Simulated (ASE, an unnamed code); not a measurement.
# Wall time against threads for twisted 2H-WTe2 alternating trilayer, 46.83° (171 atoms)

The cell holds 171 atoms: 57 W and 114 Te. Cell: a = 15.343 Å, b = 15.343 Å, c = 32.000 Å, α = 90.0°, β = 90.0°, γ = 120.0°. It derives from Te2W (2H-WTe2). 2H-WTe2 (a = 3.52 Å) under 2H-WTe2 (a = 3.52 Å), alternating trilayer, commensurate cell of 19 unit cells a layer, twist 46.83 deg; facing planes 3.66, 3.48 Å apart; 14 Å of vacuum; layers as built, displaced by a Gaussian of 0.01 Å. Regions: layer 1, 57 atoms (19 W and 38 Te); layer 2, 57 atoms (19 W and 38 Te); layer 3, 57 atoms (19 W and 38 Te). Vacuum lies along c.

Calculated with the unnamed code: Kohn-Sham DFT, PBE+D3(BJ), PAW (set soft_2), localised support functions (medium); Γ point, gaussian smearing of 0.025 eV. The same input ran on Arm Neoverse N1, host not shared.

| threads | wall time (s) |
| --- | --- |
| 8 | 787.0 |
| 16 | ? |
| 32 | 259.4 |
| 56 | 189.4 |

**Question.** Fit Amdahl's law to the rows given and interpolate to the withheld row.

Worked fit:

Amdahl's form t = a + b/n is a line in u = 1/n, with a the part that threads don't shorten.

```
  u = 1/n  v = t (s)
    0.125     786.96
  0.03125     259.43
0.0178571      189.4
```

With n = 3: mean u = 0.0580357, mean v = 411.930, Σ(u − ū)² = 0.0068160, Σ(u − ū)(v − v̄) = 38.139. Slope b = 38.139 / 0.0068160 = 5595.6; intercept a = v̄ − b ū = 87.188.

At n = 16, t = a + b/n.

Prediction at 16: 436.9 s. The run gave 431.2 s, so the fit is high by 5.7 s (1.3 % of the value).

The fit puts 1.5 % of a one-thread run in the serial part. Among the rows given, the largest relative miss of the fit is at 56, by 2.3 s (1.2 %).

Limits: One timing a row.

[Logs are printed without paths, hosts, clocks, repeated set-up lines and the standing remarks that a program may print on its own settings, such as how far it seeks lower states.]

[Hosts, paths, dates, database ids (printed as entryN), source tags and the programs' standing remarks are cut or masked in the printed files.]
